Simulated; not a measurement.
# Simulated STM of Pt(110)-(2x1)-Ce surface alloy, part 2 of 2

Aim: Tersoff-Hamann images and vacuum spectra of Pt(110)-(2x1)-Ce surface alloy.

Plane-wave DFT, PBE-D3(BJ), built-in PAW (the session's first sound run).

So far, work function, upper face (eV): step 2 (relaxing the slab) 2.69.

**3. Band densities for the images (continued)**

Band density in the cb plane at fractional x = 0.000, with atoms of Pt and Ce within 0.2 Å of it.

Ten steps, logarithmic in the rise over the least value, from '0' (0.0 Å⁻³) to '9' (1.4 Å⁻³), each cell a mean:
```
01358989852588887325776654210000000000000000
01246878741467775313555543210000000000000000
01234555420234543101233432210000000000000000
01123333210012222100112332110000000000000000
01234555421134443211112332100000000000000000
01346778742257776322235542100000000000000000
01368989962368887532368863100000000000000000
02368999962378887533468863100000000000000000
01357888852267786432246652100000000000000000
01245666531145664211123432100000000000000000
01123443210123332111112322110000000000000000
01123443210123332100123332110000000000000000
01245666531356664212444443210000000000000000
01357989852478886324666653210000000000000000
01358999862589987425787654210000000000000000
```
Columns run along c (16.0 Å, from fractional 0.26 to 0.93 of the cell), rows up along b (5.5 Å). Atoms in or near the plane, at fractional coordinates: Pt at (0.36, 0.00), Pt at (0.36, 0.50), Pt at (0.47, 0.00), Pt at (0.48, 0.50), Pt at (0.58, 0.00), Ce at (0.60, 0.50).

By hand: a state at energy E under a flat barrier decays with κ = 0.512 √(barrier in eV) Å⁻¹. For the window at +0.2 V the mean barrier is 2.70 − (+0.10) = 2.60 eV, so κ = 0.83 Å⁻¹ for states at the zone centre; the fit gives 0.85 Å⁻¹. The two agree.

Over the biases and setpoints the corrugation runs from 0.30 to 1.2 Å.

**4. Varying the input**

A run with a changed input: it repeats the earlier run that gave the images with kpoints.mp_grid.grid from [16, 12, 1] to [4, 3, 1]; its output block differs too.

File input.yaml:

```yaml
crystal:
  lattice:
    - [3.92, 0.0, 0.0]
    - [0.0, 5.5437171645, 0.0]
    - [0.0, 0.0, 23.9317171645]
  atoms:
    - { symbol: Pt, position: [0.0, 0.0, 0.3551771877] }
    - { symbol: Pt, position: [0.0, 0.5, 0.3551771877] }
    - { symbol: Pt, position: [0.5, 0.25, 0.4130890075] }
    - { symbol: Pt, position: [0.5, 0.75, 0.4130890075] }
    - { symbol: Pt, position: [0.0, 0.0, 0.469644585] }
    - { symbol: Pt, position: [0.0, 0.5, 0.4752910612] }
    - { symbol: Pt, position: [0.5, 0.2546917729, 0.5366767093] }
    - { symbol: Pt, position: [0.5, 0.7453082271, 0.5366767093] }
    - { symbol: Pt, position: [0.0, 0.0, 0.5840704057] }
    - { symbol: Ce, position: [0.0, 0.5, 0.6022078075] }
kpoints:
  mp_grid: { grid: [4, 3, 1] }
hamiltonian:
  xc: pbe
  dispersion: d3bj
scf:
  occupations: { method: fermi_dirac, width: 0.05 }
  convergence: { dr2_threshold: 1.0e-09 }
  n_extra_bands: 22
efield:
  axis: 3
  dipole_correction: true
  ramp_position: 0.97
  ramp_width: 0.06
output:
  band_densities: [{ e_range: [-0.7, 0] }, { e_range: [0, 0.7] }]
  write_potential: true
  write_density: true
  volumetric_format: npy
```

Run with:

```bash
$ dft run input.yaml --threads 4 --pin off --max-ram 6144MiB --backend cpu --events-out ev --progress --plain --runs-dir out
```

It took 13 s on 4 threads of Arm Neoverse V2, shared host; peak memory 1.4 GiB.

| quantity | this run | earlier run | difference |
| --- | --- | --- | --- |
| work function, upper face (eV) | 2.699 | 2.704 | -0.0046 |
| work function, lower face (eV) | 5.401 | 5.447 | -0.046 |
| dipole along the normal (e·Å) | 0.3245 | 0.3295 | -0.0050 |
| decay constant at -0.7 V (Å⁻¹) | 0.8298 | 0.8312 | -0.0014 |
| corrugation at -0.7 V, setpoint from 2.5 Å (Å) | 1.067 | 1.125 | -0.058 |
| decay constant at +0.7 V (Å⁻¹) | 0.8186 | 0.8158 | 0.0027 |
| corrugation at +0.7 V, setpoint from 2.5 Å (Å) | 1.090 | 0.9969 | 0.093 |

What moves beyond 0.01 in its unit (for the dipole 0.5 % and 5e-5 e·Å, for corrugations under 0.1 Å a tenth of their size): corrugation at +0.7 V, setpoint from 2.5 Å (+0.0928 Å), corrugation at -0.7 V, setpoint from 2.5 Å (-0.058 Å), work function, lower face (-0.0459 eV) and dipole along the normal (-0.00495 e·Å).

The change shows in the results, which are not taken further.

**5. A changed input**

This step: plane-wave DFT, PBE-D3(BJ), built-in PAW; Tersoff-Hamann images, but for the change named below.

Another changed input: it repeats the earlier run that gave the images with kpoints.mp_grid.grid from [16, 12, 1] to [5, 4, 1], scf.initial_density.chi_scale to 0.3 and hamiltonian.dispersion from d3bj to d4; its output block differs too.

input.yaml, as its differences from that of step 4:

```diff
@@ -17,6 +17,6 @@
 kpoints:
-  mp_grid: { grid: [4, 3, 1] }
+  mp_grid: { grid: [5, 4, 1] }
 hamiltonian:
   xc: pbe
-  dispersion: d3bj
+  dispersion: d4
 scf:
@@ -25,2 +25,3 @@
   n_extra_bands: 22
+  initial_density: { chi_scale: 0.3 }
 efield:
```

Wall time 2.5 min (4 threads); peak memory 1.7 GiB.

| quantity | this run | earlier run | difference |
| --- | --- | --- | --- |
| work function, upper face (eV) | 2.687 | 2.704 | -0.017 |
| work function, lower face (eV) | 5.441 | 5.447 | -0.0064 |
| dipole along the normal (e·Å) | 0.3307 | 0.3295 | 0.0012 |
| decay constant at -0.7 V (Å⁻¹) | 0.8292 | 0.8312 | -0.0020 |
| corrugation at -0.7 V, setpoint from 2.5 Å (Å) | 1.076 | 1.125 | -0.049 |
| decay constant at +0.7 V (Å⁻¹) | 0.8138 | 0.8158 | -0.0020 |
| corrugation at +0.7 V, setpoint from 2.5 Å (Å) | 1.016 | 0.9969 | 0.019 |

What moves beyond 0.01 in its unit (for the dipole 0.5 % and 5e-5 e·Å, for corrugations under 0.1 Å a tenth of their size): corrugation at -0.7 V, setpoint from 2.5 Å (-0.0491 Å), corrugation at +0.7 V, setpoint from 2.5 Å (+0.0194 Å) and work function, upper face (-0.0166 eV).

The change shows in the results, which are not taken further.

**6. Outcome**

* work function: 2.70 eV
* filled states, sample bias -0.2 V, setpoint the mean density at 2.5 Å: corrugation 1.2 Å, highest over Pt
* filled states, sample bias -0.2 V, setpoint the mean density at 4 Å: corrugation 0.46 Å, highest over Pt
* filled states, sample bias -0.7 V, setpoint the mean density at 2.5 Å: corrugation 1.1 Å, highest over Pt
* filled states, sample bias -0.7 V, setpoint the mean density at 4 Å: corrugation 0.36 Å, highest over Pt
* filled states, sample bias -1.5 V, setpoint the mean density at 2.5 Å: corrugation 0.67 Å, highest over Pt
* filled states, sample bias -1.5 V, setpoint the mean density at 4 Å: corrugation 0.30 Å, highest over Pt
* empty states, sample bias +0.2 V, setpoint the mean density at 2.5 Å: corrugation 0.56 Å, highest 1.4 Å off the nearest upper atom (Pt)
* empty states, sample bias +0.2 V, setpoint the mean density at 4 Å: corrugation 0.42 Å, highest over Pt
* empty states, sample bias +0.7 V, setpoint the mean density at 2.5 Å: corrugation 1.00 Å, highest over Ce
* empty states, sample bias +0.7 V, setpoint the mean density at 4 Å: corrugation 0.36 Å, highest 1.4 Å off the nearest upper atom (Pt)
* empty states, sample bias +1.5 V, setpoint the mean density at 4 Å: corrugation 0.46 Å, highest over Ce

What this shows: The bright spots lie over Pt in the filled states and over a site between the upper atoms or, by bias and height, over Pt or, by bias and height, over Ce in the empty states, with corrugations from 0.30 to 1.2 Å. Between 3 and 5 Å the density falls as exp(−2κz) with κ from 0.59 to 0.86 Å⁻¹, so the current drops by a factor of 3.2 to 5.6 per ångström. The Tersoff-Hamann model takes an s-wave tip and leaves out forces between tip and sample. Images nearer than 3 Å are at the edge of what it can describe. The in-plane cell was held at the value typed in, not relaxed. The main runs have no spin polarisation; a magnetic state could lie lower and would change these results. Spin-orbit coupling is left out, which matters for the bands of elements this heavy.

[Logs are printed without paths, hosts, clocks, repeated set-up lines and the standing remarks that a program may print on its own settings, such as how far it seeks lower states.]

[Hosts, paths, dates, database ids (printed as entryN), source tags and the programs' standing remarks are cut or masked in the printed files.]
